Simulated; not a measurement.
# Calculated records

```
HCl molecule as a reference phase
1.0
    11.00000    0.00000    0.00000
     0.00000   11.50000    0.00000
     0.00000    0.00000   12.00000
Cl H
1 1
Direct
  0.50000 0.50000 0.55323
  0.50000 0.50000 0.44677
# method: plane-wave PAW DFT, r2SCAN; relaxation of a reference phase for chemical potentials; PAW set soft_1
# program: unnamed code
# settings: cutoff 500 eV, 1×1×1 k-mesh, PAW set soft 1
# cost: 1 run, 8.3 s in all on 4 threads of Arm Neoverse V1, shared host (the runs of this entry)
# notes: Values taken over the cell’s volume include its vacuum.
# formation energy from Cl (Cl2 molecule) and H (H2 molecule): -0.488 eV/atom
# bond length: 1.277 Å
```

[Logs are printed without paths, hosts, clocks, repeated set-up lines and the standing remarks that a program may print on its own settings, such as how far it seeks lower states.]

[Hosts, paths, dates, database ids (printed as entryN), source tags and the programs' standing remarks are cut or masked in the printed files.]
